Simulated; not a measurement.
# AlGaP2 (zincblende [001] superlattice): band gap by G0W0 on LDA, part 2 of 2

Wanted: the gap of AlGaP2 (zincblende [001] superlattice) with a many-body correction, and the time that it takes.

LDA, then G0W0 on it, plane waves, PAW. Known limits of the many-body steps: finite bands, screening cutoff and k mesh; no spin-orbit coupling in G0W0; d shells not analysed.

So far. Step 2 (Bands along the symmetry lines): Over mesh and path the gap is 1.256 eV, from k = Γ to k = (0.000, 0.000, 0.500). The least direct gap found is 1.262 eV, at k = Γ.

## Step 3: G0W0 on the 4×4×2 mesh

G0W0 replaces the xc potential by a self-energy built once from the orbitals of the start. Levels are corrected in the window of bands that the input names, at points of the mesh.

This step: G0W0 on LDA, plane waves, PAW.

Contents of input.yaml:

```yaml
crystal:
  lattice:
    - [3.8302022335, 0.0, 0.0]
    - [0.0, 3.8302022335, 0.0]
    - [0.0, 0.0, 21.625597171]
  atoms:
    - { symbol: Ga, position: [0.0, 0.0, 0.0326805905] }
    - { symbol: P, position: [0.5, 0.0, 0.0947248466] }
    - { symbol: Ga, position: [0.5, 0.5, 0.1567177748] }
    - { symbol: P, position: [0.0, 0.5, 0.218729934] }
    - { symbol: Ga, position: [0.0, 0.0, 0.2807420932] }
    - { symbol: P, position: [0.5, 0.0, 0.3427350213] }
    - { symbol: Ga, position: [0.5, 0.5, 0.4047792774] }
    - { symbol: P, position: [0.0, 0.5, 0.4670487069] }
    - { symbol: Al, position: [0.0, 0.0, 0.5297937269] }
    - { symbol: P, position: [0.5, 0.0, 0.5927402287] }
    - { symbol: Al, position: [0.5, 0.5, 0.6557328864] }
    - { symbol: P, position: [0.0, 0.5, 0.718729934] }
    - { symbol: Al, position: [0.0, 0.0, 0.7817269815] }
    - { symbol: P, position: [0.5, 0.0, 0.8447196392] }
    - { symbol: Al, position: [0.5, 0.5, 0.907666141] }
    - { symbol: P, position: [0.0, 0.5, 0.9704111611] }
kpoints:
  mp_grid: { grid: [4, 4, 2] }
hamiltonian:
  xc: lda
scf:
  occupations: { method: fixed }
gw:
  n_empty_bands: 946
  ecut_chi: 120.0
  qp_bands: [v4, c4]
  qp_kpoints: band_edges
  screening: { model: contour_deformation }
```

Started as:

```bash
$ dft run input.yaml --threads 3 --pin off --max-ram 92160MiB --backend cuda --events-out ev --progress --plain --runs-dir out --devices 1 --max-vram 13GiB  # rebuilt from the run's record
```

Numbers of over 12 decimals in the logs are rounded to 6 here.

The log of the run:

```text
GPUs: using 1 of 1 available (devices: 1).
[...]
GPU FFT provider: cuFFT
GPU libraries: cuBLAS 13.8.2, cuFFT 12.4.0, cuSOLVER 12.3.4
Crystal: 16 atoms, lattice volume = 317.257 Å³
Basis set: ecut = 420 eV, 6169 PW (Γ)
Bands: 68, of which v1, the nominal top of the filled ones, is band 52 counted from 1 (51 counted from 0)
Symmetry: 8 space group operations
[...]
k-points: 12 of 32
[...]
GPU buffer pool allocated for 109350 grid points (all kernels)
[...]
SCF iter   1: F=—  HF=-22694.901822 eV  |F-HF|=—  |Δ(HF+E_count)|=         —  Δρ=5.32e-3  dr2=7.95e-2  ethr=1.77e-3  ⟨swp⟩=6.4  Hψ=3100  notcnv=0  defer=159
[...]
SCF iter   8: F=-22694.882867 eV  HF=-22694.882867 eV  |F-HF|=7.20e-10  |Δ(HF+E_count)|=   6.14e-8  Δρ=1.97e-6  dr2=1.45e-8  ethr=9.62e-11  ⟨swp⟩=16.8  Hψ=4845  notcnv=0
SCF 1 converged in 8 iterations: F = -22694.882867 eV  dr2 = 1.45e-8
[...]
NSCF: frozen V_eff on 12 k-points
the band table was solved once the SCF had ended and its energy, with any forces and stress, was formed, with the checks that follow a solve (3322 applications of the Hamiltonian). They found nothing against the state; the energy, forces and stress were not computed again (output.eigenvalues in the input reference)
[...]
G₀W₀ screening: q 1/12
[... further progress lines ...]
SCF converged after 8 iterations
Free energy (F): -22694.882867 eV
[...]
Internal energy: -22694.882867 eV  (E = F + TS)
E sigma→0 (E₀):  -22694.882867 eV
Fermi energy:    6.183647 eV
[...]
--- Band table (eV; the first three rows and the last of 12) ---
  k-point 0: bands = [... 48 lower, 5.5478, 6.1598, 6.1836, 6.1836, 7.4272, 7.7245, 7.8266, 8.1169, ... 12 higher]
  k-point 1: bands = [... 48 lower, 5.8092, 5.8868, 6.1170, 6.1170, 7.4218, 7.7338, 7.9366, 8.0045, ... 12 higher]
  k-point 2: bands = [... 48 lower, 5.5586, 5.5639, 5.5839, 5.9586, 8.2264, 8.5649, 8.5993, 8.6609, ... 12 higher]
  k-point 11: bands = [... 48 lower, 3.5119, 3.5119, 3.5204, 3.5525, 7.6232, 7.6951, 8.0097, 8.0433, ... 12 higher]
--- G₀W₀: contour deformation, 7 samples at zero and on the imaginary axis and 1 off it, 32 q-points, 946 empty bands' worth ---
  eigenvalues of the whole cell's RPA ε∞ on this k-mesh (on a slab, of 1 + 4πα/V) = 9.0963, 11.5721, 11.5721; static W/v taken at q = 0 is 0.058425
  gw.qp_kpoints: band_edges: 8 of 12 stored k-points solved, in 1 pass; an edge of the gap read off the rows below is read off those points alone
    valence top: of the k-points left out ik 7 came nearest to being solved in a further pass, in band 52 (counted from 1, as in the quasiparticle table): it holds the edge there only if its correction is more favourable than any solved in that band by at least 1.004 eV; those differ by 0.133 eV
    conduction bottom: of the k-points left out ik 6 came nearest to being solved in a further pass, in band 53 (counted from 1, as in the quasiparticle table): it holds the edge there only if its correction is more favourable than any solved in that band by at least 1.038 eV; those differ by 0.251 eV
    ik  band        ε_KS         Σx   Σc(E_QP)       V_xc       Z   E_QP_lin       E_QP  E_QP is
     0    49      5.5478   -16.3287     1.4832   -14.4063  0.7606     5.1064     5.1086  root
     0    50      6.1598   -16.4505     1.0063   -15.0615  0.7677     5.7759     5.7771  root
     0    51      6.1836   -16.8967     1.2641   -15.2220  0.7655     5.7714     5.7730  root
     0    52      6.1836   -16.8967     1.2641   -15.2220  0.7655     5.7714     5.7730  root
     0    53      7.4272    -5.6504    -3.8506    -9.7897  0.7884     7.7167     7.7158  root
     0    54      7.7245    -6.7957    -3.9088   -11.0414  0.7876     8.0625     8.0613  root
     0    55      7.8266    -7.2109    -3.8951   -11.4379  0.7899     8.1595     8.1584  root
     0    56      8.1169    -6.8883    -4.0020   -11.2859  0.7847     8.5141     8.5125  root
     1    49      5.8092   -16.1892     1.4003   -14.3344  0.7615     5.3525     5.3547  root
     1    50      5.8868   -16.5714     0.9925   -15.2401  0.7669     5.5470     5.5480  root
     1    51      6.1170   -16.9342     1.2735   -15.2595  0.7656     5.7142     5.7158  root
     1    52      6.1170   -16.9342     1.2735   -15.2595  0.7656     5.7142     5.7158  root
     1    53      7.4218    -5.7722    -3.8460    -9.9124  0.7882     7.7169     7.7161  root
     1    54      7.7338    -6.5655    -3.8786   -10.7325  0.7903     8.0232     8.0223  root
     1    55      7.9366    -7.0321    -3.9717   -11.3876  0.7858     8.3219     8.3203  root
     1    56      8.0045    -7.2623    -4.0003   -11.6420  0.7858     8.3854     8.3839  root
     2    49      5.5586   -16.4995     1.5171   -14.5389  0.7603     5.1128     5.1150  root
     2    50      5.5639   -16.2202     1.2818   -14.5198  0.7637     5.1436     5.1453  root
     2    51      5.5839   -16.2879     1.2728   -14.6015  0.7639     5.1685     5.1703  root
     2    52      5.9586   -16.9041     1.3722   -15.1151  0.7638     5.5400     5.5418  root
     2    53      8.2264    -6.4081    -4.0390   -10.8053  0.7849     8.5861     8.5847  root
     2    54      8.5649    -6.8994    -4.1228   -11.4150  0.7823     8.9596     8.9577  root
     2    55      8.5993    -7.0599    -4.1285   -11.5687  0.7831     8.9812     8.9796  root
     2    56      8.6609    -8.7420    -4.1167   -13.3671  0.7803     9.1721     9.1692  root
     3    49      5.3793   -16.2267     1.2835   -14.5498  0.7637     4.9844     4.9860  root
     3    50      5.4092   -16.2763     1.2865   -14.5980  0.7635     5.0159     5.0175  root
     3    51      5.7129   -16.3253     1.4725   -14.3925  0.7602     5.2503     5.2527  root
     3    52      5.9285   -16.9713     1.3780   -15.1831  0.7640     5.5165     5.5182  root
     3    53      8.2700    -6.1630    -4.0518   -10.5724  0.7840     8.6290     8.6276  root
     3    54      8.3880    -7.0398    -4.0729   -11.4816  0.7851     8.7585     8.7570  root
     3    55      8.6945    -8.9494    -4.1071   -13.5535  0.7794     9.1943     9.1915  root
     3    56      8.8081    -9.1054    -4.1612   -13.7807  0.7782     9.3252     9.3221  root
     4    49      5.1613   -16.6529     1.6803   -14.5271  0.7583     4.7133     4.7158  root
     4    50      5.1624   -16.7594     1.6730   -14.6487  0.7590     4.7224     4.7248  root
     4    51      5.1627   -16.1841     1.4462   -14.2948  0.7605     4.7172     4.7195  root
     4    52      5.1707   -16.2107     1.4431   -14.3266  0.7606     4.7274     4.7296  root
     4    53      8.1735    -9.0368    -3.9754   -13.5234  0.7832     8.6873     8.6847  root
     4    54      8.2045    -9.0090    -3.9711   -13.4898  0.7832     8.7168     8.7142  root
     4    55      9.0729    -8.8348    -4.3032   -13.6477  0.7743     9.5859     9.5826  root
     4    56      9.0874    -8.7945    -4.2946   -13.6005  0.7744     9.6021     9.5988  root
[...]
10    53      7.4631    -5.9825    -3.6966    -9.9398  0.7918     7.7244     7.7237  root
    10    54      7.5032    -6.0862    -3.6977   -10.0431  0.7922     7.7630     7.7624  root
    10    55      8.0895    -7.2441    -3.8393   -11.4746  0.7879     8.4822     8.4807  root
    10    56      8.0895    -7.2441    -3.8393   -11.4746  0.7879     8.4822     8.4807  root
    11    49      3.5119   -15.6286     2.1759   -12.9133  0.7388     2.9670     2.9725  root
    11    50      3.5119   -15.6286     2.1759   -12.9133  0.7388     2.9670     2.9725  root
    11    51      3.5204   -15.4792     2.1136   -12.8452  0.7399     2.9950     3.0000  root
    11    52      3.5525   -15.4645     2.1202   -12.8100  0.7399     3.0130     3.0182  root
    11    53      7.6232    -5.8645    -3.7400    -9.8702  0.7887     7.8896     7.8889  root
    11    54      7.6951    -5.9415    -3.7476    -9.9539  0.7885     7.9605     7.9598  root
    11    55      8.0097    -6.8800    -3.7791   -10.9195  0.7915     8.2707     8.2701  root
    11    56      8.0433    -6.8368    -3.7854   -10.8828  0.7907     8.3045     8.3039  root
```

The job ended after 2.4 min (1 × NVIDIA H100 80GB HBM3 (shared by 6 runs) with 3 threads of AMD EPYC 7R13 (Zen 3), shared host; peak memory 4.2 GiB).

Numbers from this step:

```yaml
bands_summed: 998
rpa_eps_infinity_on_this_mesh_eigenvalues: 9.096, 11.57, 11.57
plane_waves_in_the_screening_matrix: 963
q_points_in_the_mesh: 32
g0w0_gap_over_the_corrected_points: 1.939 eV
k_of_the_valence_top: 0, 0, 0
k_of_the_conduction_bottom: 0, 0, 0
starting_gap_on_the_mesh: 1.238 eV
z_at_the_valence_top: 0.7677
z_at_the_conduction_bottom: 0.7884
least_direct_g0w0_gap_over_the_corrected_points: 1.939 eV
```

Over 8 of 12 irreducible mesh points the G0W0 gap is 1.939 eV, direct, at k = Γ. The LDA gap of this run on the mesh is 1.238 eV. Other states bound it: the two that bound the G0W0 gap lie 1.267 eV apart in LDA, so state for state the correction is 1.939 − 1.267 = +0.672 eV, while gap against gap it is 1.939 − 1.238 = +0.701 eV. The start of this run differs from the step before in mesh (6×6×2 and 4×4×2).

Labels follow the order of the start: v1 is the top filled band, c1 the lowest empty one; levels that stay degenerate share a row, the window can cut a multiplet, doubted levels are not marked in this list, bands outside the window were not corrected, and the list may be a part of the corrected levels. Levels before and after the correction, in eV, zero at the valence-band top of each column:

```csv
,conduction bottom,valence top
Kohn-Sham,1.24,0.00
G0W0,1.94,0.00
```

```csv
,level,occupation,energy (eV)
Kohn-Sham,Γ v4,2,-0.636
Kohn-Sham,Γ v3,2,-0.024
Kohn-Sham,Γ v2-v1,2,0.000
Kohn-Sham,Γ c1,0,1.244
Kohn-Sham,Γ c2,0,1.541
Kohn-Sham,Γ c3,0,1.643
Kohn-Sham,Γ c4,0,1.933
G0W0,Γ v4,2,-0.668
G0W0,Γ v3,2,0.000
G0W0,Γ v2-v1,2,-0.004
G0W0,Γ c1,0,1.939
G0W0,Γ c2,0,2.284
G0W0,Γ c3,0,2.381
G0W0,Γ c4,0,2.735
```

The parts of the quasiparticle energy for the two states that bound the G0W0 gap, in eV on the run's own scale (QP = start + Σx + Σc − Vxc, with Σc at the quasiparticle energy):

```csv
edge,k,band,start,Σx,Σc,Vxc,Z,QP
valence top,Γ,50,6.160,−16.451,1.006,−15.062,0.768,5.777
conduction bottom,Γ,53,7.427,−5.650,−3.851,−9.790,0.788,7.716
```

## Step 4: Spin-orbit coupling in LDA

This run has two-component orbitals with spin-orbit coupling.

This step: DFT, LDA with spin-orbit coupling, plane waves, PAW.

input.yaml: that of step 3 with these lines changed.

```diff
@@ -23,3 +23,12 @@
 kpoints:
-  mp_grid: { grid: [4, 4, 2] }
+  mp_grid: { grid: [6, 6, 2] }
+  band_path:
+    path:
+      - [0.0, 0.0, 0.0]
+      - [0.0, 0.5, 0.0]
+      - [0.5, 0.5, 0.0]
+      - [0.0, 0.0, 0.5]
+      - [0.0, 0.5, 0.5]
+      - [0.5, 0.5, 0.5]
+    npoints: 1
 hamiltonian:
@@ -27,8 +36,12 @@
 scf:
-  occupations: { method: fixed }
-gw:
-  n_empty_bands: 946
-  ecut_chi: 120.0
-  qp_bands: [v4, c4]
-  qp_kpoints: band_edges
-  screening: { model: contour_deformation }
+  occupations: { method: fermi_dirac, width: 0.02 }
+  n_extra_bands: 18
+magnetization:
+  noncollinear: true
+  spin_orbit: true
+output:
+  eigenvalues: true
+  write_density: true
+  write_potential: true
+  elf: true
+  volumetric_format: npy
```

The log of the run:

```text
[...]
GPUs: using 1 of 1 available (devices: 1).
[...]
non-collinear run that drives no moment, with spin-orbit: no starting moment large enough to seed its density (crystal.atoms[].spin), no starting occupations that ask for one, no magnetisation constraint and no magnetic field, so the semilocal B_xc is pinned to zero
[...]
GPU FFT provider: cuFFT
GPU libraries: cuBLAS 13.8.2, cuFFT 12.4.0, cuSOLVER 12.3.4
Crystal: 16 atoms, lattice volume = 317.257 Å³
Basis set: ecut = 420 eV, 6169 PW (Γ)
Bands: 122, of which v1, the nominal top of the filled ones, is band 104 counted from 1 (103 counted from 0)
Symmetry: 8 space group operations + 8 with time reversal
[...]
k-points: 20 of 72
Projection manifold: j_resolved (fully-relativistic pseudo-atomic orbitals)
[...]
GPU buffer pool allocated for 109350 grid points (all kernels)
[...]
SCF iter   1: F=—  HF=-22697.908816 eV  |F-HF|=—  |Δ(HF+E_count)|=         —  Δρ=4.43e-2  dr2=6.84e0  dr2_m=0.00e0 (ungated)  ethr=3.10e-3  |M|=0.00e0 ∫|m|=0.00e0 μB  |m|>n=0.0e0 m-floor=0.0e0 τ_xc=0.0e0  β_m=0.30  ⟨swp⟩=8.6  Hψ=13562  notcnv=0  defer=5
[...]
spin=Noncollinear: Resta preconditioning applied to the charge; magnetization (m_x, m_y, m_z) channels mix plain (no charge-response kernel on spin).
SCF iter   2: F=—  HF=-22696.629630 eV  |F-HF|=—  |Δ(HF+E_count)|=    1.28e0  Δρ=3.17e-2  dr2=3.36e0  dr2_m=0.00e0 (ungated)  ethr=3.10e-3  |M|=0.00e0 ∫|m|=0.00e0 μB  |m|>n=0.0e0 m-floor=0.0e0 τ_xc=0.0e0  β_m=0.64  ⟨swp⟩=1.3  Hψ=2846  notcnv=0  defer=103
[...]
SCF iter  10: F=-22695.510231 eV  HF=-22695.510231 eV  |F-HF|=7.15e-9  |Δ(HF+E_count)|=   5.42e-9  Δρ=1.17e-6  dr2=1.16e-8  dr2_m=0.00e0 (ungated)  ethr=9.62e-11  |M|=0.00e0 ∫|m|=0.00e0 μB  |m|>n=0.0e0 m-floor=0.0e0 τ_xc=0.0e0  ⟨swp⟩=14.7  Hψ=9203  notcnv=0
SCF 1 converged in 10 iterations: F = -22695.510231 eV  dr2 = 1.16e-8
[...]
SCF converged after 10 iterations
Magnetization: |M| = 0.0000 μB,  M = (+0.0000, +0.0000, +0.0000) μB
Absolute magnetization: 0.0000 μB (∫|m|)
  site 0: m = (+0.0000, +0.0000, +0.0000) μB, |m| = 0.0000 μB  (R = 0.96 Å)
  site 1: m = (+0.0000, +0.0000, +0.0000) μB, |m| = 0.0000 μB  (R = 0.96 Å)
  site 2: m = (+0.0000, +0.0000, +0.0000) μB, |m| = 0.0000 μB  (R = 0.96 Å)
  site 3: m = (+0.0000, +0.0000, +0.0000) μB, |m| = 0.0000 μB  (R = 0.96 Å)
  site 4: m = (+0.0000, +0.0000, +0.0000) μB, |m| = 0.0000 μB  (R = 0.96 Å)
  site 5: m = (+0.0000, +0.0000, +0.0000) μB, |m| = 0.0000 μB  (R = 0.96 Å)
  site 6: m = (+0.0000, +0.0000, +0.0000) μB, |m| = 0.0000 μB  (R = 0.96 Å)
  site 7: m = (+0.0000, +0.0000, +0.0000) μB, |m| = 0.0000 μB  (R = 0.97 Å)
[...]
site 12: m = (+0.0000, +0.0000, +0.0000) μB, |m| = 0.0000 μB  (R = 0.97 Å)
  site 13: m = (+0.0000, +0.0000, +0.0000) μB, |m| = 0.0000 μB  (R = 0.97 Å)
  site 14: m = (+0.0000, +0.0000, +0.0000) μB, |m| = 0.0000 μB  (R = 0.97 Å)
  site 15: m = (+0.0000, +0.0000, +0.0000) μB, |m| = 0.0000 μB  (R = 0.97 Å)
Free energy (F): -22695.510231 eV
[...]
Internal energy: -22695.510231 eV  (E = F + TS)
E sigma→0 (E₀):  -22695.510231 eV
Fermi energy:    6.806668 eV
[...]
--- Band table (eV; the first three rows and the last of 20) ---
  k-point 0: bands = [... 100 lower, 6.1823, 6.1823, 6.1932, 6.1932, 7.4289, 7.4289, 7.7215, 7.7215, ... 14 higher]
  k-point 1: bands = [... 100 lower, 6.0809, 6.0809, 6.1244, 6.1244, 7.4232, 7.4232, 7.7316, 7.7316, ... 14 higher]
  k-point 2: bands = [... 100 lower, 5.7979, 5.8006, 6.0786, 6.0813, 7.9247, 7.9258, 8.2842, 8.2854, ... 14 higher]
  k-point 19: bands = [... 100 lower, 3.5201, 3.5201, 3.5495, 3.5495, 7.6230, 7.6230, 7.6951, 7.6951, ... 14 higher]
```

The job ended after 14 s (1 × NVIDIA H100 80GB HBM3 (shared by 6 runs) with 3 threads; peak memory 1.6 GiB).

Numbers from this step:

| Quantity | Value |
| --- | --- |
| gap | 1.230 eV |
| valence top at | Γ |
| conduction bottom at | Z |
| least direct gap | 1.236 eV |

Over mesh and listed points the gap is 1.230 eV, from k = Γ to k = (0.000, 0.000, 0.500). The least direct gap found is 1.236 eV, at k = Γ. LDA+SOC against LDA: 1.230 − 1.256 = −0.026 eV, with the same mesh, set of files (read in its fully relativistic form for the spin-orbit run) and cutoff, and both edges at the same k points. The spin-orbit run sees mesh and listed points alone, so its gap is an upper bound: the coupling can move an edge off these points, the more so as this crystal has no centre of inversion, and the change over the zone, its sign included where it is small, is not known.

## Step 5: Side by side

Each gap is the least one over the points named; times are wall times on shared hosts, not benchmarks. A G0W0 time includes the run's own self-consistent start. Runs with listed points see these and the mesh alone, so an edge that moves elsewhere is missed. Rows marked * are further runs, not shown as steps, whose inputs differ from the G0W0 step on the same start in the columns given; solver thresholds can differ too.

```csv
level,mesh,"files, cutoff","bands summed, screening",points,gap (eV),valence top,conduction bottom,least direct gap (eV),time
LDA,6×6×2,"soft_2 PAW, 420 eV",-,mesh and path,1.256,Γ,"(0.000, 0.000, 0.500)",1.262,15 s
LDA+SOC,6×6×2,"soft_2 PAW, 420 eV",-,mesh and listed points,1.230,Γ,"(0.000, 0.000, 0.500)",1.236,14 s
G0W0@LDA*,4×4×2,"soft_2 PAW, 420 eV","291, 48 eV",8 of 12 irreducible mesh points,1.691,Γ,Γ,1.691,27 s
G0W0@LDA,4×4×2,"soft_2 PAW, 420 eV","998, 120 eV",8 of 12 irreducible mesh points,1.939,Γ,Γ,1.939,2.4 min
```

## Step 6: Summary of results

```
LDA gap over mesh and path                        : 1.256 eV, from k = Γ to k = (0.000, 0.000, 0.500)
G0W0@LDA gap over 8 of 12 irreducible mesh points : 1.939 eV, direct, at k = Γ
LDA+SOC gap over mesh and listed points           : 1.230 eV
GW settings                                       : 4×4×2 mesh, 946 empty bands, screening to 120 eV
known limits                                      : finite bands, screening cutoff and k mesh; no spin-orbit coupling in G0W0; d shells not analysed
```

Over 8 of 12 irreducible mesh points the G0W0 gap is 1.939 eV, direct, at k = Γ. The LDA gap of this run on the mesh is 1.238 eV. Other states bound it: the two that bound the G0W0 gap lie 1.267 eV apart in LDA, so state for state the correction is 1.939 − 1.267 = +0.672 eV, while gap against gap it is 1.939 − 1.238 = +0.701 eV. The valence state moves by 5.777 − 6.160 = −0.383 eV and the conduction state by 7.716 − 7.427 = +0.289 eV, on the run's own scale; with 291 bands the edge states move by +0.107 and +0.530 eV, so the split between the edges depends on the bands and cutoff. Both edges that LDA shows over mesh and path lie at k points where levels were corrected. G0W0 has the conduction bottom at another k point than that. Levels at other points were not corrected, so a lower G0W0 gap elsewhere in the zone is not ruled out. From 291 bands and 48 eV to 998 bands and 120 eV the gap moves by 1.939 − 1.691 = +0.248 eV; bands and screening cutoff rise together, so their parts are not told apart. Two runs can't test a law of convergence, so the limit is not known. LDA+SOC against LDA: 1.230 − 1.256 = −0.026 eV, with the same mesh, set of files (read in its fully relativistic form for the spin-orbit run) and cutoff, and both edges at the same k points. The spin-orbit run sees mesh and listed points alone, so its gap is an upper bound: the coupling can move an edge off these points, the more so as this crystal has no centre of inversion, and the change over the zone, its sign included where it is small, is not known. What spin-orbit coupling does to the G0W0 levels was not computed, so no sum with the G0W0 gap is formed. The G0W0 runs are scalar-relativistic. One-shot GW is known to converge slowly in bands for compounds with shallow d shells. The cell holds Ga; the filling of the d shell and its place against the gap were not analysed here. No pair of G0W0 runs that differ in the mesh alone is shown (4×4×2 is a supercell whose nearest images lie 15 Å apart), so the error from the mesh is not known here. G0W0 is shown with one set of atomic data (soft_2 PAW), so the error from the files is not known here.

[Paths, hosts, dates, memory and timing lines, banners, echoed tables and standing remarks are left out of the program output.]

[Logs are printed without paths, hosts, clocks, repeated set-up lines and the standing remarks that a program may print on its own settings, such as how far it seeks lower states.]

[Runs of the session that timed out or met a known fault of the program may be left out.]

[Cells called generated may have been cut or substituted from an entry of the Crystallography Open Database or the Materials Project.]

[Hosts, paths, dates, database ids (printed as entryN), source tags and the programs' standing remarks are cut or masked in the printed files.]

[Where an RPA ε∞ is given, it is that of the G0W0 mesh and is not shown converged in it. Names of k-points follow the symmetry that the program found, which can be lower than the space group named. Band edges on a path are those of the sampled points; other points can move an edge, and change direct to indirect where valleys lie close.]

[Hybrid gaps are those of their k-mesh and are not shown converged in it.]
